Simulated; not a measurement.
# Simulated STM of W2CCl2 MXene, 2 layers, AB

Wanted: filled- and empty-state images of W2CCl2 MXene, 2 layers, AB.

Program: an electronic-structure code. Level of theory: plane-wave DFT, LDA, built-in PAW, in the first sound run; inputs show where later runs differ. Results are calculated unless marked as measured.

### 1. Set-up

The cell holds 10 atoms: 4 Cl, 4 W and 2 C. Its edges and angles: a = 3.125 Å, b = 3.125 Å, c = 60.626 Å, α = 90.0°, β = 90.0°, γ = 120.0°. Vacuum lies along c.

### 2. Relaxing the slab

The starting cell is a guess, so the in-plane lattice and the atoms are relaxed first, with the slab cut off from its images along the normal.

input.yaml

```yaml
crystal:
  lattice:
    - [3.125408, 0.0, 0.0]
    - [-1.562704, 2.7066827252, 0.0]
    - [0.0, 0.0, 60.626249647]
  atoms:
    - { symbol: Cl, position: [0.3333333333, 0.6666666667, 0.3777241728] }
    - { symbol: W, position: [0.6666666667, 0.3333333333, 0.4057377757] }
    - { symbol: C, position: [0.0, 0.0, 0.4260788448] }
    - { symbol: W, position: [0.3333333333, 0.6666666667, 0.4464199138] }
    - { symbol: Cl, position: [0.6666666667, 0.3333333333, 0.4744335167] }
    - { symbol: Cl, position: [0.6666666667, 0.3333333333, 0.5255664833] }
    - { symbol: W, position: [0.0, 0.0, 0.5535800862] }
    - { symbol: C, position: [0.3333333333, 0.6666666667, 0.5739211552] }
    - { symbol: W, position: [0.6666666667, 0.3333333333, 0.5942622243] }
    - { symbol: Cl, position: [0.0, 0.0, 0.6222758272] }
  periodic: [true, true, false]
kpoints:
  mp_grid: { grid: [10, 10, 1] }
hamiltonian:
  xc: lda
scf:
  occupations: { method: fermi_dirac, width: 0.05 }
  convergence: { dr2_threshold: 1.0e-09 }
relax:
  f_tol: 0.015
  max_steps: 90
  cell: {}
output:
  write_potential: true
  write_density: true
  volumetric_format: npy
```

Command:

```
> dft run input.yaml --threads 4 --pin off --max-ram 6144MiB --backend cpu --events-out ev --progress --plain --runs-dir out
```

Numbers of over 12 decimals in the logs are rounded to 6 here.

Log:

```text
Warning: relax.cell: scf.convergence.dr2_threshold = 1e-9 eV is looser than the 1.62247406491e-10 eV advised for a relaxation that steers and ends on the stress (1e-10 eV for each atom of the cell: 10, times the square of relax.cell.stress_2d_tol = 0.05 N/m over 24.8 Å (the atoms' height at the walk's start and 5 Å past either face), 2.014e-2 GPa, over a crystal's default 0.05). What an SCF threshold leaves in a stress goes as its square root, and in the free energy as the threshold itself, and one threshold admits the most on a small cell: [figures from the program's tests cut] Set scf.convergence.dr2_threshold to 1.62247406491e-10 eV or tighter. [rest of the remark cut]
Engine: dft, aarch64-unknown-linux-gnu
Pseudopotentials: kind: paw
Pseudopotential: Cl, paw, valence charge 7, recommended cutoff 420 eV (normal), Cl.paw
Pseudopotential: W, paw, valence charge 14, recommended cutoff 420 eV (normal), W.paw
Pseudopotential: C, paw, valence charge 4, recommended cutoff 420 eV (normal), C.paw
Functional definition: SPW92
  exchange = slater_x
  correlation = pw_c
Crystal: 10 atoms, lattice volume = 512.867 Å³
Basis set: ecut = 420 eV, 9971 PW (Γ)
Bands: 56, of which v1, the nominal top of the filled ones, is band 46 counted from 1 (45 counted from 0)
Symmetry: 12 space group operations
Space group: P-3m1 (ITA 164), of the structure as read, at distance tolerance 8.0e-5 Å
k-points: 14 of 100
Non-local potential: Cl, projectors of the file, l = 0: 2, l = 1: 2, l = 2: 2
Non-local potential: W, projectors of the file, l = 0: 3, l = 1: 2, l = 2: 2, l = 3: 1
Non-local potential: C, projectors of the file, l = 0: 2, l = 1: 2, l = 2: 1
PAW form: soft (Blöchl's): semilocal exchange-correlation on the pseudo side does not see the compensation charge
PAW frozen core: Cl, regenerated for the run's functional, and the local potential with it (the file was generated under x = pbe(κ = 0.804, μ = 0.219515), c = pbe(β = 0.066725))
PAW frozen core: W, regenerated for the run's functional, and the local potential with it (the file was generated under x = pbe(κ = 0.804, μ = 0.219515), c = pbe(β = 0.066725))
PAW frozen core: C, regenerated for the run's functional, and the local potential with it (the file was generated under x = pbe(κ = 0.804, μ = 0.219515), c = pbe(β = 0.066725))
PAW one-centre angular grid: Cl, 110 points (default); XC on 64 Gauss nodes
PAW one-centre angular grid: W, 590 points (default); XC on 64 Gauss nodes
PAW one-centre angular grid: C, 110 points (default); XC on 64 Gauss nodes
Initial density: superposition of atomic densities (neutral atoms: chi_scale 0, normalization atom), corrected by the library's trained network
Initial wavefunctions: pseudopotential atomic-orbital guess
Functional: x = slater, c = lda
SCF iter   1: F=—  HF=-45182.106980 eV  |F-HF|=—  |Δ(HF+E_count)|=         —  Δρ=1.01e-2  dr2=2.82e0  ethr=1.77e-3  ⟨swp⟩=14.2  Hψ=5455  notcnv=0
preconditioner: auto → LDOS  [metal: Δε(μ)=0.024 eV  Ē_g=8.659 eV  σ=0.050 eV  W_gap=0.12  n_scr=38 (ndim 8)  ℏωp=12.7 eV  f_vac=0.699  D(μ)=7.57/eV (n_scr^D=30)  β→1.0]
SCF iter   2: F=—  HF=-45181.802449 eV  |F-HF|=—  |Δ(HF+E_count)|=   3.05e-1  Δρ=3.57e-3  dr2=2.12e-1  ethr=1.77e-3  ⟨swp⟩=3.5  Hψ=1481  notcnv=0  defer=9
SCF iter   3: F=—  HF=-45181.779678 eV  |F-HF|=—  |Δ(HF+E_count)|=   2.28e-2  Δρ=2.33e-3  dr2=6.19e-2  ethr=2.30e-4  ⟨swp⟩=3.9  Hψ=1837  notcnv=0  defer=9
SCF iter   4: F=—  HF=-45181.768171 eV  |F-HF|=—  |Δ(HF+E_count)|=   1.15e-2  Δρ=6.37e-4  dr2=3.91e-3  ethr=6.73e-5  ⟨swp⟩=3.3  Hψ=1768  notcnv=0  defer=9
SCF iter   5: F=—  HF=-45181.767355 eV  |F-HF|=—  |Δ(HF+E_count)|=   8.15e-4  Δρ=1.56e-4  dr2=3.15e-4  ethr=4.25e-6  ⟨swp⟩=3.5  Hψ=1818  notcnv=0  defer=9
SCF iter   6: F=—  HF=-45181.767368 eV  |F-HF|=—  |Δ(HF+E_count)|=   1.26e-5  Δρ=3.87e-5  dr2=1.91e-5  ethr=3.43e-7  ⟨swp⟩=3.3  Hψ=1737  notcnv=0  defer=9
SCF iter   7: F=—  HF=-45181.767378 eV  |F-HF|=—  |Δ(HF+E_count)|=   1.01e-5  Δρ=9.45e-6  dr2=1.20e-6  ethr=2.08e-8  ⟨swp⟩=3.5  Hψ=1793  notcnv=0  defer=9
SCF iter   8: F=—  HF=-45181.767407 eV  |F-HF|=—  |Δ(HF+E_count)|=   2.93e-5  Δρ=2.58e-6  dr2=8.41e-8  ethr=1.31e-9  ⟨swp⟩=3.1  Hψ=1711  notcnv=0  defer=9
SCF iter   9: F=—  HF=-45181.767407 eV  |F-HF|=—  |Δ(HF+E_count)|=   3.38e-8  Δρ=8.84e-7  dr2=1.15e-8  ethr=9.14e-11  ⟨swp⟩=3.4  Hψ=1856  notcnv=0  defer=9
SCF iter  10: F=—  HF=-45181.767407 eV  |F-HF|=—  |Δ(HF+E_count)|=   3.06e-9  Δρ=3.77e-7  dr2=1.70e-9  ethr=1.25e-11  ⟨swp⟩=3.0  Hψ=1553  notcnv=0  defer=9
SCF iter  11: F=-45181.767407 eV  HF=-45181.767407 eV  |F-HF|=2.26e-10  |Δ(HF+E_count)|=  4.73e-10  Δρ=1.22e-7  dr2=1.89e-10  ethr=1.09e-12  ⟨swp⟩=13.6  Hψ=7284  notcnv=0
SCF 1 converged in 11 iterations: F = -45181.767407 eV  dr2 = 1.89e-10
  greatest PAW one-centre occupation: 1.000 electrons in one spin orbital (limit 2), on the W atom at site 8 (counted from 0), in its partial waves of l = 0
relax step   1: F+E_penalty+E_count = -45181.76740723 eV  Δ(F+E_penalty+E_count) = +0.000e0 eV  max|allowed force component| = 1.678e0 eV/Å  Δτ_max = 0.0000 Å  P = -17.077 N/m  Ω = 512.867 Å³  fix = [c, alpha, beta]  reactions: c -0.000 N/m  (11 SCF iters, accepted)
Crystal: 10 atoms, lattice volume = 473.646 Å³
Basis set: ecut = 420 eV, 8951 PW (Γ)
Initial density: handed on by an earlier stage of this run
Initial wavefunctions: those handed on with the density
iter 1 solved again at ethr=1.52e-3 eV; its pass at ethr=3.10e-3 eV (dr2=1.40e0 eV) is discarded
SCF iter   1: F=—  HF=-45182.596293 eV  |F-HF|=—  |Δ(HF+E_count)|=         —  Δρ=1.02e-2  dr2=1.41e0  ethr=1.52e-3  ⟨swp⟩=1.5  Hψ=6201  notcnv=0
preconditioner: auto → LDOS  [metal: Δε(μ)=0.034 eV  Ē_g=9.114 eV  σ=0.050 eV  W_gap=0.17  n_scr=40 (ndim 8)  ℏωp=13.2 eV  f_vac=0.693  D(μ)=4.00/eV (n_scr^D=22)  β→1.0]
SCF iter   2: F=—  HF=-45182.530611 eV  |F-HF|=—  |Δ(HF+E_count)|=   6.57e-2  Δρ=6.46e-3  dr2=4.25e-1  ethr=1.52e-3  ⟨swp⟩=3.8  Hψ=1659  notcnv=0  defer=3
SCF iter   3: F=—  HF=-45182.461902 eV  |F-HF|=—  |Δ(HF+E_count)|=   6.87e-2  Δρ=1.30e-3  dr2=1.42e-2  ethr=4.62e-4  ⟨swp⟩=3.6  Hψ=1834  notcnv=0  defer=16
SCF iter   4: F=—  HF=-45182.459572 eV  |F-HF|=—  |Δ(HF+E_count)|=   2.33e-3  Δρ=2.28e-4  dr2=4.14e-4  ethr=1.54e-5  ⟨swp⟩=3.9  Hψ=2015  notcnv=0  defer=16
SCF iter   5: F=—  HF=-45182.459590 eV  |F-HF|=—  |Δ(HF+E_count)|=   1.75e-5  Δρ=7.51e-5  dr2=5.90e-5  ethr=4.50e-7  ⟨swp⟩=3.1  Hψ=1858  notcnv=0  defer=16
SCF iter   6: F=—  HF=-45182.459595 eV  |F-HF|=—  |Δ(HF+E_count)|=   5.39e-6  Δρ=1.96e-5  dr2=1.76e-6  ethr=6.42e-8  ⟨swp⟩=3.1  Hψ=1539  notcnv=0  defer=16
[...]
relax step   4: F+E_penalty+E_count = -45182.58563099 eV  Δ(F+E_penalty+E_count) = -6.062e-2 eV  max|allowed force component| = 9.959e-2 eV/Å  Δτ_max = 0.1914 Å  P = -0.088 N/m  Ω = 472.458 Å³  energy of the carried Pulay correction = +8.757e-3 eV  fix = [c, alpha, beta]  reactions: c -0.000 N/m  (11 SCF iters, accepted)
[...]
relax step   5: F+E_penalty+E_count = -45182.58693503 eV  Δ(F+E_penalty+E_count) = -1.304e-3 eV  max|allowed force component| = 2.849e-2 eV/Å  Δτ_max = 0.0103 Å  P = +0.026 N/m  Ω = 471.783 Å³  energy of the carried Pulay correction = +8.909e-3 eV  fix = [c, alpha, beta]  reactions: c +0.000 N/m  (7 SCF iters, accepted)
[...]
relax step   6: F+E_penalty+E_count = -45182.58716128 eV  Δ(F+E_penalty+E_count) = -2.263e-4 eV  max|allowed force component| = 3.217e-3 eV/Å  Δτ_max = 0.0078 Å  P = +0.016 N/m  Ω = 471.422 Å³  energy of the carried Pulay correction = +8.991e-3 eV  fix = [c, alpha, beta]  reactions: c +0.000 N/m  (8 SCF iters, accepted)
[...]
relax step   7: F+E_penalty+E_count = -45182.58098070 eV  Δ(F+E_penalty+E_count) = +6.181e-3 eV  max|allowed force component| = 3.216e-3 eV/Å  Δτ_max = 0.0000 Å  P = -0.104 N/m  Ω = 471.422 Å³  fix = [c, alpha, beta]  reactions: c -0.000 N/m  stress off target by 1.04e-1 N/m on what of the cell is left free  SCF on the basis re-selected at this cell (its energy is not comparable with the rows above)  (5 SCF iters)
[...]
relax step   8: F+E_penalty+E_count = -45182.58104631 eV  Δ(F+E_penalty+E_count) = -6.561e-5 eV  max|allowed force component| = 2.576e-3 eV/Å  Δτ_max = 0.0027 Å  P = +0.049 N/m  Ω = 471.190 Å³  energy of the carried Pulay correction = +5.197e-5 eV  fix = [c, alpha, beta]  reactions: c +0.000 N/m  (7 SCF iters, accepted)
iter 1 solved again at ethr=2.51e-7 eV; its pass at ethr=3.10e-3 eV (dr2=2.31e-4 eV) is discarded
SCF iter   1: F=—  HF=-45182.580616 eV  |F-HF|=—  |Δ(HF+E_count)|=         —  Δρ=1.33e-6  dr2=7.47e-9  ethr=2.51e-7  ⟨swp⟩=7.5  Hψ=9858  notcnv=0
eigensolver tolerance schedule: the retry pair's looser diagonalisation over-reported the residual by 30964.89 of it (diagonalisation noise at an unbounded share of the residual, at the tolerance the schedule requests for it); recorded, not acted on — ethr = c·dr2/N_el stays at c = 1.0e-1
preconditioner: auto → LDOS  [metal: Δε(μ)=0.063 eV  Ē_g=8.800 eV  σ=0.050 eV  W_gap=0.30  n_scr=40 (ndim 8)  ℏωp=13.3 eV  f_vac=0.682  D(μ)=4.23/eV (n_scr^D=24)  β→1.0]
SCF iter   2: F=—  HF=-45182.580993 eV  |F-HF|=—  |Δ(HF+E_count)|=   3.77e-4  Δρ=1.32e-6  dr2=1.18e-8  ethr=8.12e-12  ⟨swp⟩=8.2  Hψ=4519  notcnv=0
SCF iter   3: F=—  HF=-45182.580993 eV  |F-HF|=—  |Δ(HF+E_count)|=   2.75e-9  Δρ=5.15e-7  dr2=1.40e-9  ethr=8.12e-12  ⟨swp⟩=3.6  Hψ=1774  notcnv=0
SCF iter   4: F=-45182.580993 eV  HF=-45182.580993 eV  |F-HF|=1.24e-10  |Δ(HF+E_count)|=  1.09e-10  Δρ=1.90e-7  dr2=3.43e-10  ethr=1.09e-12  ⟨swp⟩=20.2  Hψ=7810  notcnv=0
SCF 9 converged in 4 iterations: F = -45182.580993 eV  dr2 = 3.43e-10
relax step   9: F+E_penalty+E_count = -45182.58099305 eV  Δ(F+E_penalty+E_count) = +5.326e-5 eV  max|allowed force component| = 2.570e-3 eV/Å  Δτ_max = 0.0000 Å  P = +0.049 N/m  Ω = 471.190 Å³  fix = [c, alpha, beta]  reactions: c +0.000 N/m  stress off target by 4.87e-2 N/m on what of the cell is left free  SCF on the basis re-selected at this cell (its energy is not comparable with the rows above)  (4 SCF iters)
basis re-selected at this cell: Δ(F+E_penalty+E_count) = +5.326e-5 eV, ΔP = -0.001 N/m vs the last step (what re-selecting the basis moved, of the pressure what is left beyond the Pulay correction that the steps carried, after the strain that the cell walked since its last selection, with what the two solves' SCF thresholds leave and, on support functions, any second-order correction that the steps lacked; it is no m [...]
WARN: The output density's exchange-correlation potential varies sharply where the density is thin. Do not read a vacuum level from v_tot or v_xc, or from such a field of the output density. On a cell that repeats whose density bears no net charge and no dipole along the vacuum's axis use v_es (v_loc + v_h of the components); under efield.dipole_correction with no amplitude use v_es + v_field, which holds any externa [...]
SCF converged after 4 iterations
Free energy (F): -45182.580993 eV
Harris-Foulkes:  -45182.580993 eV  (|F-HF|=1.24e-10)
Internal energy: -45182.544103 eV  (E = F + TS)
E sigma→0 (E₀):  -45182.562548 eV
Entropy (-TS):   -0.036890 eV (-3.689 meV/atom)
Fermi energy:    -4.346494 eV
--- Per-component energies (eV) ---
  E_band       = -2379.186417
  E_kinetic    = 2648.570870
  E_local      = -906123.009155  (includes V_loc(G=0)·N_el)
  E_nonlocal   = 204.753236
  E_hartree    = 451494.347824
  E_xc         = -1585.479449
  E_vxc        = -1568.302384  (∫ρ·V_xc dr)
  E_paw        = -35923.687529  (= ΣΔE_a)
  E_vpaw       = -529.887830  (= ΣTr[D̂ρ^β])
  E_aug_tail   = 0.000141  (compensation charges beyond the density's cutoff)
  E_ewald      = 444099.939717
  E_core_change = 2.020244  (= ΣΔE_core)
  E_smearing   = -0.036890  (= −TS)
  E_closure    = 0.000000  (closes the sum)
  Σ components = -45182.580993   (vs F -45182.580993, Δ=0.00e0)
--- Forces (eV/Å), atoms counted from 1 ---
  atom   1  Cl     0.00000000    -0.00000000     0.00023337
  atom   2  W     -0.00000000    -0.00000000    -0.00111585
  atom   3  C      0.00000000     0.00000000    -0.00121149
  atom   4  W      0.00000000     0.00000000     0.00256965
  atom   5  Cl    -0.00000000     0.00000000    -0.00135270
  atom   6  Cl     0.00000000    -0.00000000     0.00135270
  atom   7  W     -0.00000000     0.00000000    -0.00256965
  atom   8  C     -0.00000000    -0.00000000     0.00121149
  atom   9  W      0.00000000     0.00000000     0.00111585
  atom  10  Cl     0.00000000     0.00000000    -0.00023337
  max |Σ_I F_I| component: 4.63e-18 eV/Å
--- 2D stress c σ (N/m, compression-positive) ---
        0.048741       0.000000       0.000000
        0.000000       0.048741       0.000000
        0.000000       0.000000       0.000000
  P = ½ c Tr σ = 0.0487 N/m
--- Band table (eV; the first three rows and the last of 14) ---
  k-point 0: bands = [... 42 lower, -6.1619, -6.1619, -6.1576, -6.1576, -4.1033, -4.1033, -4.0877, -4.0877, ... 6 higher]
  k-point 1: bands = [... 42 lower, -6.3130, -6.2837, -5.8457, -5.8374, -4.5224, -4.4433, -4.1241, -4.1075, ... 6 higher]
  k-point 2: bands = [... 42 lower, -6.3080, -6.1912, -5.1701, -5.1642, -4.9172, -4.7716, -4.1301, -4.0879, ... 6 higher]
  k-point 13: bands = [... 42 lower, -5.4597, -5.3440, -4.6080, -4.6036, -4.3057, -4.1783, -3.2334, -3.2077, ... 6 higher]
  the weakly bound empty levels are not read free of the cell's end (no_gap_told)
--- Relaxed structure (7 steps of the walk, 7 accepted, 2 SCFs on fresh bases) ---
  F+E_penalty+E_count = -45182.58099305 eV   max|allowed force component| = 2.570e-3 eV/Å   (the final SCF, on the basis selected at the relaxed cell)
  cell:  # Å, volume = 471.1896 Å³
    - [2.995726, 0.0, 0]
    - [-1.497863, 2.594375, 0]
    - [0, 0, 60.626249647]
  atoms:
    - { symbol: Cl, position: [0.333333, 0.666667, 0.368836] }
    - { symbol: W, position: [0.666667, 0.333333, 0.399833] }
    - { symbol: C, position: [-8.223821272218335e-18, 1.110223024648662e-17, 0.420391] }
    - { symbol: W, position: [0.333333, 0.666667, 0.440947] }
    - { symbol: Cl, position: [0.666667, 0.333333, 0.471951] }
    - { symbol: Cl, position: [0.666667, 0.333333, 0.528049] }
    - { symbol: W, position: [1.952988957185236e-17, 1.1102230246492344e-17, 0.559053] }
    - { symbol: C, position: [0.333333, 0.666667, 0.579609] }
    - { symbol: W, position: [0.666667, 0.333333, 0.600167] }
    - { symbol: Cl, position: [2.8024048960185667e-17, 1.1102230246492307e-17, 0.631164] }
```

Wall time 62 s (4 threads of Arm Neoverse V2, shared host); peak memory 1.2 GiB.

Relaxation path:

```tsv
step	energy less that of the first step (eV)	largest force component (eV/Å)	volume (Å³)
1	0.0000	1.6776	512.87
2	-0.6922	0.5176	473.65
3	-0.7576	0.4522	473.00
4	-0.8182	0.0996	472.46
5	-0.8195	0.0285	471.78
6	-0.8198	0.0032	471.42
7*	-0.8136	0.0032	471.42
8	-0.8136	0.0026	471.19
9*	-0.8136	0.0026	471.19
```

Relaxation steps marked * repeat the geometry before them on a plane-wave basis chosen anew for their cell, so energy and pressure can jump there.

Forces are held to the 12 operations that the run works with; a distortion that breaks them can't arise in this run.

```tsv
cell as run	before	after	change
a (Å)	3.125	2.996	-4.1 %
b (Å)	3.125	2.996	-4.1 %
```

The atoms that moved most (Å, along periodic axes as changes of fractional coordinates times the final cell, across vacuum about the mean position):

```tsv
atom	dx	dy	dz	length
Cl1	0.000	0.000	-0.539	0.539
Cl10	0.000	0.000	0.539	0.539
W2	0.000	0.000	-0.358	0.358
W9	0.000	0.000	0.358	0.358
C3	0.000	0.000	-0.345	0.345
C8	0.000	0.000	0.345	0.345
W4	0.000	0.000	-0.332	0.332
W7	0.000	0.000	0.332	0.332
```

This step gave:

- energy at zero smearing: -45182.5625 eV

The lattice constant a goes from 3.125 to 2.996 Å.

(Part 1 of 4 ends here.)

[Logs are printed without paths, hosts, clocks, repeated set-up lines and the standing remarks that a program may print on its own settings, such as how far it seeks lower states.]

[Hosts, paths, dates, database ids (printed as entryN), source tags and the programs' standing remarks are cut or masked in the printed files.]
